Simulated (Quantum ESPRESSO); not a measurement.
# In2S2, 2 layers, AA' stacking, stepped through the field along the normal, part 3 of 4

What law, if any, do the results for In2S2, 2 layers, AA' stacking follow against the field along the normal?

Quantum ESPRESSO 7.5; plane-wave DFT, PBE, GBRV ultrasoft pseudopotentials.

So far. Step 2 (Relaxing cell and ions of the reference):  The last row is no step: it is a fresh SCF in the final cell with a new plane-wave basis, +1 meV from the row before.

**5. Band structure, 0 V/Å**

Bands along a path place the edges.

Input file m0.bands.in:

```
&control
  prefix = 'm0.bands'
  outdir = './out'
  pseudo_dir = './pseudo'
  calculation = 'bands'
  tefield = .true.
  dipfield = .true.
/
&system
  ibrav = 0
  nat = 8
  ntyp = 2
  ecutwfc = 40
  ecutrho = 200
  occupations = 'smearing'
  smearing = 'fd'
  degauss = 0.002
  edir = 3
  emaxpos = 0.97
  eopreg = 0.04
  eamp = 0.0
  nbnd = 44
/
&electrons
  conv_thr = 1e-07
  mixing_beta = 0.4
  electron_maxstep = 120
  mixing_mode = 'local-TF'
/
ATOMIC_SPECIES
  S   32.0600  s_pbe_v1.4.uspp.F.UPF
  In  114.8180  in_pbe_v1.4.uspp.F.UPF
CELL_PARAMETERS angstrom
  3.87284362300000 0.00000000000000 0.00000000000000
  -1.93642181200000 3.35398096300000 0.00000000000000
  0.00000000000000 0.00000000000000 30.22511219600000
ATOMIC_POSITIONS crystal
  S   0.333333333300 0.666666666700 0.278691371600
  In  0.000000000000 0.000000000000 0.318174206900
  In  0.000000000000 0.000000000000 0.410776766500
  S   0.333333333300 0.666666666700 0.450101946800
  S   0.000000000000 0.000000000000 0.549898053200
  In  0.333333333300 0.666666666700 0.589223233500
  In  0.333333333300 0.666666666700 0.681825793100
  S   0.000000000000 0.000000000000 0.721308628400
K_POINTS crystal_b
4
  0.0000000000 0.0000000000 0.0000000000 10
  0.5000000000 0.0000000000 0.0000000000 10
  0.3333333333 0.3333333333 0.0000000000 10
  0.0000000000 0.0000000000 0.0000000000 1
```

The run is started by

```console
$ cp -r out/m0.scf.save out/m0.bands.save
$ cp out/m0.scf.xml out/m0.bands.xml
$ OMP_NUM_THREADS=1 mpirun -n 4 pw.x -nk 4 -in m0.bands.in > m0.bands.out
```

What it wrote:

```text
[banner, memory and clock lines left out]
Program PWSCF v.7.5 starts

          URL

     Presently no symmetry can be used with electric field

     Atomic positions and unit cell read from directory:
     ./out/m0.bands.save/

     G-vector sticks info

     bravais-lattice index     =            0
     lattice parameter (alat)  =       7.3186  a.u.
     unit-cell volume          =    2649.4460 (a.u.)^3
     number of atoms/cell      =            8
     number of atomic types    =            2
     number of electrons       =        76.00
     number of Kohn-Sham states=           44
     kinetic-energy cutoff     =      40.0000  Ry
     charge density cutoff     =     200.0000  Ry
     Exchange-correlation=  SLA  PW   PBX  PBC
                           (   1   4   3   4   0   0   0)

     celldm(1)=   7.318614  celldm(2)=   0.000000  celldm(3)=   0.000000
     celldm(4)=   0.000000  celldm(5)=   0.000000  celldm(6)=   0.000000

     crystal axes: (cart. coord. in units of alat)
               a(1) = (   1.000000   0.000000   0.000000 )
               a(2) = (  -0.500000   0.866025   0.000000 )
               a(3) = (   0.000000   0.000000   7.804372 )

     reciprocal axes: (cart. coord. in units 2 pi/alat)
               b(1) = (  1.000000  0.577350 -0.000000 )
               b(2) = (  0.000000  1.154701  0.000000 )
               b(3) = (  0.000000 -0.000000  0.128133 )

     PseudoPot. # 1 for S  read from file:
     ./pseudo/s_pbe_v1.4.uspp.F.UPF
     Pseudo is Ultrasoft + core correction, Zval =  6.0
     Generated by new atomic code, or converted to UPF format
     Using radial grid of  907 points,  6 beta functions with:
                l(1) =   0
                l(2) =   0
                l(3) =   1
                l(4) =   1
                l(5) =   2
                l(6) =   2
     Q(r) pseudized with  8 coefficients,  rinner =    1.300   1.300   1.300
                                                       1.300   1.300

     PseudoPot. # 2 for In read from file:
     ./pseudo/in_pbe_v1.4.uspp.F.UPF
     Pseudo is Ultrasoft + core correction, Zval = 13.0
     Generated by new atomic code, or converted to UPF format
     Using radial grid of  889 points,  6 beta functions with:
                l(1) =   0
                l(2) =   0
                l(3) =   1
                l(4) =   1
                l(5) =   2
                l(6) =   2
     Q(r) pseudized with  6 coefficients,  rinner =    1.400   1.400   1.400
                                                       1.400   1.400

     atomic species   valence    mass     pseudopotential
     S                 6.00    32.06000     S ( 1.00)
     In               13.00   114.81800     In( 1.00)

     No symmetry found

   Cartesian axes

     site n.     atom                  positions (alat units)
         1        S      tau(   1) = (  -0.0000000   0.5773503   2.1750111  )
         2        In     tau(   2) = (   0.0000000   0.0000000   2.4831499  )
         3        In     tau(   3) = (   0.0000000   0.0000000   3.2058547  )
         4        S      tau(   4) = (  -0.0000000   0.5773503   3.5127630  )
         5        S      tau(   5) = (   0.0000000   0.0000000   4.2916089  )
         6        In     tau(   6) = (  -0.0000000   0.5773503   4.5985173  )
         7        In     tau(   7) = (  -0.0000000   0.5773503   5.3212221  )
         8        S      tau(   8) = (   0.0000000   0.0000000   5.6293608  )

     number of k points=    31  Fermi-Dirac smearing, width (Ry)=  0.0020
                       cart. coord. in units 2pi/alat
        k(    1) = (   0.0000000   0.0000000   0.0000000), wk =   0.0645161
        k(    2) = (   0.0500000   0.0288675   0.0000000), wk =   0.0645161
        k(    3) = (   0.1000000   0.0577350   0.0000000), wk =   0.0645161
        k(    4) = (   0.1500000   0.0866025   0.0000000), wk =   0.0645161
        k(    5) = (   0.2000000   0.1154701   0.0000000), wk =   0.0645161
        k(    6) = (   0.2500000   0.1443376   0.0000000), wk =   0.0645161
        k(    7) = (   0.3000000   0.1732051   0.0000000), wk =   0.0645161
        k(    8) = (   0.3500000   0.2020726   0.0000000), wk =   0.0645161
        k(    9) = (   0.4000000   0.2309401   0.0000000), wk =   0.0645161
        k(   10) = (   0.4500000   0.2598076   0.0000000), wk =   0.0645161
        k(   11) = (   0.5000000   0.2886751   0.0000000), wk =   0.0645161
        k(   12) = (   0.4833333   0.3175426   0.0000000), wk =   0.0645161
        k(   13) = (   0.4666667   0.3464102   0.0000000), wk =   0.0645161
        k(   14) = (   0.4500000   0.3752777   0.0000000), wk =   0.0645161
        k(   15) = (   0.4333333   0.4041452   0.0000000), wk =   0.0645161
        k(   16) = (   0.4166667   0.4330127   0.0000000), wk =   0.0645161
        k(   17) = (   0.4000000   0.4618802   0.0000000), wk =   0.0645161
        k(   18) = (   0.3833333   0.4907477   0.0000000), wk =   0.0645161
        k(   19) = (   0.3666667   0.5196152   0.0000000), wk =   0.0645161
        k(   20) = (   0.3500000   0.5484828   0.0000000), wk =   0.0645161
        k(   21) = (   0.3333333   0.5773503   0.0000000), wk =   0.0645161
        k(   22) = (   0.3000000   0.5196152   0.0000000), wk =   0.0645161
        k(   23) = (   0.2666667   0.4618802   0.0000000), wk =   0.0645161
        k(   24) = (   0.2333333   0.4041452   0.0000000), wk =   0.0645161
        k(   25) = (   0.2000000   0.3464102   0.0000000), wk =   0.0645161
        k(   26) = (   0.1666667   0.2886751   0.0000000), wk =   0.0645161
        k(   27) = (   0.1333333   0.2309401   0.0000000), wk =   0.0645161
        k(   28) = (   0.1000000   0.1732051   0.0000000), wk =   0.0645161
        k(   29) = (   0.0666667   0.1154701   0.0000000), wk =   0.0645161
        k(   30) = (   0.0333333   0.0577350   0.0000000), wk =   0.0645161
        k(   31) = (   0.0000000   0.0000000   0.0000000), wk =   0.0645161

     Dense  grid:   126857 G-vectors     FFT dimensions: (  36,  36, 270)

     Smooth grid:    90547 G-vectors     FFT dimensions: (  30,  30, 240)

     The potential is recalculated from file :
     ./out/m0.bands.save/charge-density

     negative rho (up, down):  1.468E-04 0.000E+00

     Adding external electric field

     Computed dipole along edir(3) :
        Dipole               -0.0001 Ry au,         -0.0001 Debye
        Dipole field         -0.0000 Ry au,

        Potential amp.        0.0000 Ry
        Total length         54.8325 bohr

     Starting wfcs are   52 randomized atomic wfcs

     Band Structure Calculation
     Davidson diagonalization with overlap

     ethr =  1.32E-10,  avg # of iterations = 42.3

     End of band structure calculation

[...]
-14.0001 -13.9976 -13.9054 -13.9033 -13.7270 -13.7260 -13.6283 -13.6277
   -13.5480 -13.5475 -13.4681 -13.4677 -13.4465 -13.4460 -13.4095 -13.4090
   -13.3497 -13.3492 -13.1711 -13.1706 -10.9576 -10.8964 -10.8334 -10.8082
    -5.4479  -5.3869  -4.7622  -4.6975  -2.5892  -2.5624  -2.1310  -2.0433
    -1.9355  -1.7912  -1.4686  -1.3053  -0.8237  -0.5622   2.7505   2.8725
     3.0797   3.3658   4.8651   4.8859

          k = 0.4167 0.4330 0.0000 ( 11280 PWs)   bands (ev):

   -13.9987 -13.9964 -13.9056 -13.9038 -13.7264 -13.7254 -13.6332 -13.6326
   -13.5428 -13.5423 -13.4713 -13.4708 -13.4521 -13.4516 -13.4050 -13.4045
   -13.3532 -13.3527 -13.1708 -13.1703 -10.9249 -10.8692 -10.8055 -10.7834
    -5.4144  -5.3582  -4.7265  -4.6675  -2.7283  -2.6649  -2.3243  -2.2079
    -2.0335  -1.7833  -1.4454  -1.2960  -0.8105  -0.5645   2.8571   2.8969
     3.2134   3.4742   4.7612   4.7624

          k = 0.4000 0.4619 0.0000 ( 11292 PWs)   bands (ev):

   -13.9976 -13.9956 -13.9062 -13.9046 -13.7257 -13.7249 -13.6379 -13.6372
   -13.5372 -13.5367 -13.4743 -13.4738 -13.4579 -13.4574 -13.4003 -13.3998
   -13.3573 -13.3568 -13.1705 -13.1700 -10.8898 -10.8412 -10.7760 -10.7575
    -5.3795  -5.3300  -4.6894  -4.6380  -2.8985  -2.7871  -2.5134  -2.3903
    -2.0388  -1.7525  -1.4186  -1.2964  -0.7986  -0.5753   2.8794   2.9319
     3.3373   3.5580   4.5787   4.6332

          k = 0.3833 0.4907 0.0000 ( 11280 PWs)   bands (ev):

   -13.9969 -13.9953 -13.9071 -13.9057 -13.7250 -13.7243 -13.6418 -13.6411
   -13.5315 -13.5311 -13.4771 -13.4767 -13.4631 -13.4626 -13.3956 -13.3950
   -13.3615 -13.3611 -13.1700 -13.1696 -10.8549 -10.8153 -10.7474 -10.7331
    -5.3470  -5.3064  -4.6549  -4.6135  -3.0518  -2.9201  -2.6794  -2.5549
    -1.9903  -1.7152  -1.3916  -1.3058  -0.7874  -0.5974   2.8322   2.9674
     3.4449   3.6139   4.4473   4.5377

          k = 0.3667 0.5196 0.0000 ( 11270 PWs)   bands (ev):

   -13.9966 -13.9954 -13.9079 -13.9069 -13.7245 -13.7239 -13.6448 -13.6440
   -13.5265 -13.5260 -13.4798 -13.4794 -13.4669 -13.4664 -13.3910 -13.3905
   -13.3657 -13.3653 -13.1696 -13.1691 -10.8234 -10.7950 -10.7227 -10.7128
    -5.3204  -5.2911  -4.6273  -4.5980  -3.1721  -3.0327  -2.8076  -2.6825
    -1.9145  -1.6885  -1.3678  -1.3210  -0.7745  -0.6318   2.7769   2.9695
     3.5314   3.6429   4.3806   4.4714

          k = 0.3500 0.5485 0.0000 ( 11260 PWs)   bands (ev):

   -13.9966 -13.9959 -13.9086 -13.9080 -13.7240 -13.7235 -13.6465 -13.6458
   -13.5228 -13.5224 -13.4820 -13.4816 -13.4690 -13.4685 -13.3875 -13.3869
   -13.3691 -13.3686 -13.1692 -13.1688 -10.7988 -10.7836 -10.7047 -10.6996
    -5.3020  -5.2863  -4.6090  -4.5938  -3.2481  -3.1061  -2.8874  -2.7616
    -1.8270  -1.6929  -1.3509  -1.3344  -0.7548  -0.6760   2.7342   2.9561
     3.5937   3.6474   4.3668   4.4243

          k = 0.3333 0.5774 0.0000 ( 11274 PWs)   bands (ev):

   -13.9966 -13.9962 -13.9090 -13.9085 -13.7239 -13.7234 -13.6471 -13.6464
   -13.5216 -13.5211 -13.4829 -13.4825 -13.4696 -13.4691 -13.3860 -13.3854
   -13.3705 -13.3701 -13.1691 -13.1686 -10.7846 -10.7843 -10.6966 -10.6962
    -5.2912  -5.2909  -4.5990  -4.5986  -3.2738  -3.1312  -2.9140  -2.7878
    -1.7436  -1.7434  -1.3420  -1.3417  -0.7217  -0.7214   2.7182   2.9479
     3.6307   3.6311   4.3876   4.3880

          k = 0.3000 0.5196 0.0000 ( 11265 PWs)   bands (ev):

   -13.9954 -13.9941 -13.9068 -13.9058 -13.7246 -13.7240 -13.6450 -13.6443
   -13.5254 -13.5250 -13.4808 -13.4804 -13.4679 -13.4674 -13.3901 -13.3895
   -13.3665 -13.3661 -13.1701 -13.1696 -10.8334 -10.7999 -10.7299 -10.7182
    -5.3077  -5.2735  -4.6070  -4.5755  -3.1778  -3.0364  -2.8186  -2.6944
    -1.9640  -1.6953  -1.3751  -1.3051  -0.7625  -0.5973   2.7852   2.9960
     3.5570   3.6479   4.3319   4.4805

          k = 0.2667 0.4619 0.0000 ( 11275 PWs)   bands (ev):

   -13.9887 -13.9859 -13.8978 -13.8957 -13.7269 -13.7261 -13.6397 -13.6390
   -13.5321 -13.5317 -13.4799 -13.4795 -13.4652 -13.4647 -13.3960 -13.3954
   -13.3606 -13.3601 -13.1742 -13.1737 -10.9533 -10.8883 -10.8274 -10.8006
    -5.2871  -5.2218  -4.5507  -4.4876  -2.9265  -2.7864  -2.5762  -2.4575
    -2.2556  -1.8743  -1.4732  -1.2330  -0.6625  -0.4146   2.9627   3.1370
     3.4764   3.6329   4.3136   4.6003

          k = 0.2333 0.4041 0.0000 ( 11329 PWs)   bands (ev):

   -13.9731 -13.9690 -13.8791 -13.8758 -13.7304 -13.7294 -13.6330 -13.6323
   -13.5372 -13.5368 -13.4833 -13.4828 -13.4656 -13.4650 -13.4000 -13.3993
   -13.3556 -13.3551 -13.1833 -13.1829 -11.1382 -11.0485 -10.9877 -10.9440
    -5.2004  -5.1179  -4.3827  -4.2893  -2.6157  -2.4837  -2.4440  -2.2497
    -2.1382  -2.1080  -1.6171  -1.2340  -0.4363  -0.2275   3.1883   3.3295
     3.4240   3.6058   4.3917   4.7479

          k = 0.2000 0.3464 0.0000 ( 11341 PWs)   bands (ev):

   -13.9471 -13.9422 -13.8488 -13.8446 -13.7340 -13.7326 -13.6266 -13.6260
   -13.5392 -13.5388 -13.4910 -13.4906 -13.4709 -13.4704 -13.4011 -13.4003
   -13.3514 -13.3509 -13.1983 -13.1979 -11.3684 -11.2611 -11.1946 -11.1353
    -5.0715  -5.0009  -4.0989  -3.9800  -2.6954  -2.3066  -2.1557  -2.0160
    -1.9057  -1.7847  -1.7468  -1.2873  -0.1744  -0.0827   3.3900   3.4104
     3.5379   3.5466   4.6076   4.9356

          k = 0.1667 0.2887 0.0000 ( 11361 PWs)   bands (ev):

   -13.9122 -13.9073 -13.8070 -13.8018 -13.7354 -13.7335 -13.6221 -13.6215
   -13.5384 -13.5379 -13.5027 -13.5022 -13.4809 -13.4804 -13.3994 -13.3985
   -13.3478 -13.3474 -13.2194 -13.2189 -11.6186 -11.4991 -11.4241 -11.3522
    -4.9632  -4.9439  -3.7278  -3.6028  -2.6431  -2.3008  -1.8902  -1.7509
    -1.6231  -1.5015  -1.4534  -1.3279  -0.0050   0.0599   3.3345   3.3979
     3.6682   3.7732   4.8814   5.0780

          k = 0.1333 0.2309 0.0000 ( 11333 PWs)   bands (ev):

   -13.8738 -13.8702 -13.7558 -13.7489 -13.7289 -13.7273 -13.6205 -13.6200
   -13.5350 -13.5345 -13.5169 -13.5164 -13.4931 -13.4927 -13.3953 -13.3943
   -13.3449 -13.3445 -13.2454 -13.2449 -11.8646 -11.7364 -11.6519 -11.5704
    -4.9816  -4.9289  -3.3238  -3.2573  -2.3587  -2.0888  -1.8535  -1.3837
    -1.3822  -1.2592  -1.1762  -1.1004   0.0057   0.2335   3.1518   3.2116
     3.9925   4.0754   4.8923   4.9074

          k = 0.1000 0.1732 0.0000 ( 11341 PWs)   bands (ev):

   -13.8435 -13.8421 -13.7150 -13.7085 -13.6906 -13.6881 -13.6222 -13.6217
   -13.5320 -13.5316 -13.5299 -13.5294 -13.5047 -13.5043 -13.3905 -13.3893
   -13.3426 -13.3421 -13.2748 -13.2742 -12.0855 -11.9509 -11.8569 -11.7678
    -5.0770  -4.9643  -3.0683  -2.9670  -1.8911  -1.6972  -1.5953  -1.2927
    -1.0826  -0.9654  -0.9092  -0.8490  -0.0323   0.3354   2.7959   2.9950
     4.3353   4.4013   4.5401   4.6416

          k = 0.0667 0.1155 0.0000 ( 11361 PWs)   bands (ev):

   -13.8290 -13.8286 -13.6791 -13.6752 -13.6307 -13.6280 -13.6261 -13.6256
   -13.5446 -13.5442 -13.5256 -13.5251 -13.5135 -13.5131 -13.3869 -13.3852
   -13.3410 -13.3405 -13.3050 -13.3046 -12.2635 -12.1234 -12.0206 -11.9258
    -5.1774  -5.0271  -3.0239  -2.7345  -1.3399  -1.2262  -1.1692  -1.0631
    -0.8699  -0.7567  -0.7176  -0.6681  -0.0997   0.3723   2.3725   2.7052
     3.9410   4.0192   4.9548   5.0537

          k = 0.0333 0.0577 0.0000 ( 11403 PWs)   bands (ev):

   -13.8250 -13.8244 -13.6452 -13.6440 -13.6300 -13.6295 -13.5790 -13.5779
   -13.5537 -13.5533 -13.5220 -13.5215 -13.5187 -13.5182 -13.3877 -13.3850
   -13.3400 -13.3395 -13.3301 -13.3296 -12.3810 -12.2369 -12.1272 -12.0286
    -5.2486  -5.0789  -3.0302  -2.6288  -0.8468  -0.8365  -0.7523  -0.7437
    -0.7404  -0.6352  -0.6047  -0.5621  -0.1936   0.3596   1.9737   2.4271
     3.5323   3.6010   5.4413   5.5255

          k = 0.0000 0.0000 0.0000 ( 11425 PWs)   bands (ev):

   -13.8243 -13.8237 -13.6316 -13.6316 -13.6311 -13.6311 -13.5571 -13.5571
   -13.5566 -13.5566 -13.5204 -13.5204 -13.5200 -13.5200 -13.3907 -13.3871
   -13.3397 -13.3397 -13.3392 -13.3392 -12.4225 -12.2767 -12.1644 -12.0643
    -5.2739  -5.0984  -3.0366  -2.6012  -0.7072  -0.7072  -0.5961  -0.5961
    -0.5678  -0.5678  -0.5280  -0.5280  -0.2902   0.3385   1.7905   2.3049
     3.3624   3.4282   5.6657   5.6657

     XML data file, pseudopotentials, collected wavefunctions

                                        0.00s GPU  (     440 calls)
```

Wall time 65 s (4 MPI ranks of Arm Neoverse V2, shared host); peak memory 0.65 GiB; 4.3 min of CPU time.

Read from the output:

| Item | Value |
| --- | --- |
| valence top, on the run's zero | 0.3726 eV |
| conduction bottom, on the run's zero | 1.790 eV |
| gap by band count | 1.418 eV |

Band numbers count within the set of bands kept for display. The electronic bands at the labelled points (eV, zero at the highest filled level of the SCF mesh; v1 is the highest filled band, c1 the lowest empty one):

```csv
point,v4,v3,v2,v1,c1,c2,c3,c4
Γ,-0.87,-0.87,-0.63,0.00,1.45,1.97,3.02,3.09
halfway,-1.41,-1.34,-0.35,-0.18,2.73,2.77,2.99,3.19
M,-1.77,-1.75,-1.20,-0.92,2.06,2.30,2.39,2.67
halfway,-1.79,-1.64,-1.15,-0.90,2.52,2.56,2.87,3.13
K,-1.68,-1.68,-1.06,-1.06,2.38,2.61,3.29,3.29
halfway,-1.79,-1.67,-0.34,-0.28,2.99,3.06,3.33,3.43
Γ,-0.87,-0.87,-0.63,0.00,1.45,1.97,3.02,3.09
```

Along this path the valence top lies between Γ and M and the conduction bottom at Γ.

**6. SCF with pw.x, 0.05 V/Å**

Input file m1.scf.in:

```
&control
  prefix = 'm1.scf'
  outdir = './out'
  pseudo_dir = './pseudo'
  calculation = 'scf'
  tprnfor = .true.
  tefield = .true.
  dipfield = .true.
/
&system
  ibrav = 0
  nat = 8
  ntyp = 2
  ecutwfc = 40
  ecutrho = 200
  occupations = 'smearing'
  smearing = 'fd'
  degauss = 0.002
  edir = 3
  emaxpos = 0.97
  eopreg = 0.04
  eamp = 0.00097235
  nbnd = 44
/
&electrons
  conv_thr = 1e-09
  mixing_beta = 0.4
  electron_maxstep = 120
  mixing_mode = 'plain'
  startingpot = 'file'
/
ATOMIC_SPECIES
  S   32.0600  s_pbe_v1.4.uspp.F.UPF
  In  114.8180  in_pbe_v1.4.uspp.F.UPF
CELL_PARAMETERS angstrom
  3.87284362300000 0.00000000000000 0.00000000000000
  -1.93642181200000 3.35398096300000 0.00000000000000
  0.00000000000000 0.00000000000000 30.22511219600000
ATOMIC_POSITIONS crystal
  S   0.333333333300 0.666666666700 0.278691371600
  In  0.000000000000 0.000000000000 0.318174206900
  In  0.000000000000 0.000000000000 0.410776766500
  S   0.333333333300 0.666666666700 0.450101946800
  S   0.000000000000 0.000000000000 0.549898053200
  In  0.333333333300 0.666666666700 0.589223233500
  In  0.333333333300 0.666666666700 0.681825793100
  S   0.000000000000 0.000000000000 0.721308628400
K_POINTS automatic
  6 6 1 0 0 0
```

The run is started by

```console
$ cp -r out/m0.scf.save out/m1.scf.save
$ OMP_NUM_THREADS=1 mpirun -n 4 pw.x -nk 2 -in m1.scf.in > m1.scf.out
```

What it wrote:

```text
[banner, memory and clock lines left out]
Program PWSCF v.7.5 starts
[...]
number of electrons       =        76.00
     number of Kohn-Sham states=           44
     kinetic-energy cutoff     =      40.0000  Ry
     charge density cutoff     =     200.0000  Ry
[...]
number of k points=    20  Fermi-Dirac smearing, width (Ry)=  0.0020
[...]
Dense  grid:   126857 G-vectors     FFT dimensions: (  36,  36, 270)
[...]
The initial density is read from file :
[...]
negative rho (up, down):  1.468E-04 0.000E+00
[...]
Starting wfcs are   52 randomized atomic wfcs
[...]
negative rho (up, down):  1.463E-04 0.000E+00
[...]
estimated scf accuracy    <       0.00690015 Ry
[...]
negative rho (up, down):  1.463E-04 0.000E+00
[...]
estimated scf accuracy    <       0.05795662 Ry
[...]
negative rho (up, down):  1.464E-04 0.000E+00
[...]
estimated scf accuracy    <       0.00001770 Ry
[...]
negative rho (up, down):  1.465E-04 0.000E+00
[...]
estimated scf accuracy    <       0.00000307 Ry
[...]
negative rho (up, down):  1.466E-04 0.000E+00
[...]
estimated scf accuracy    <       0.00000250 Ry
[...]
negative rho (up, down):  1.467E-04 0.000E+00
[...]
estimated scf accuracy    <       0.00000022 Ry
[...]
negative rho (up, down):  1.467E-04 0.000E+00
[...]
estimated scf accuracy    <       0.00000004 Ry
[...]
negative rho (up, down):  1.468E-04 0.000E+00
[...]
estimated scf accuracy    <          4.3E-09 Ry
[...]
negative rho (up, down):  1.468E-04 0.000E+00
[...]
estimated scf accuracy    <          1.2E-09 Ry
[...]
negative rho (up, down):  1.468E-04 0.000E+00
[...]
Computed dipole along edir(3) :
        Dipole                0.0929 Ry au,          0.2361 Debye
        Dipole field          0.0004 Ry au,
        E field amplitude [Ha a.u.]:  9.7235E-04
        Potential amp.        0.0583 Ry
        Total length         54.8325 bohr
[...]
the Fermi energy is     1.1927 ev
!    total energy              =    -630.60532149 Ry
     estimated scf accuracy    <          4.2E-10 Ry
     smearing contrib. (-TS)   =      -0.00000000 Ry
     internal energy E=F+TS    =    -630.60532149 Ry
[...]
one-electron contribution =   -3711.36732784 Ry
     hartree contribution      =    1889.74955055 Ry
     xc contribution           =    -184.96601792 Ry
     ewald contribution        =    1375.97861342 Ry
     electric field correction =      -0.00013970 Ry
     convergence has been achieved in  10 iterations
     negative rho (up, down):  1.468E-04 0.000E+00
[...]
Total force =     0.004984     Total SCF correction =     0.000121
[...]
```

Run time: 66 s. Hardware: 4 MPI ranks; peak memory 0.84 GiB; 4.4 min of CPU time.

Numbers from this step:

| Quantity | Value |
| --- | --- |
| free energy | -8579.8225 eV |
| Fermi energy | 1.193 eV |
| dipole along the normal | 0.04915 e·Å |
| valence top, on the run's zero | 0.3506 eV |
| conduction bottom, on the run's zero | 1.797 eV |
| gap by band count | 1.446 eV |

(Continued in part 4 of 4.)

[Logs are printed without paths, hosts, clocks, repeated set-up lines and the standing remarks that a program may print on its own settings, such as how far it seeks lower states.]

[Hosts, paths, dates, database ids (printed as entryN), source tags and the programs' standing remarks are cut or masked in the printed files.]

[Maps of the electrostatic potential energy from the unnamed code leave out the sawtooth potential of an applied field or a dipole correction, so their vacuum need not be flat; planar profiles and work functions include it.]
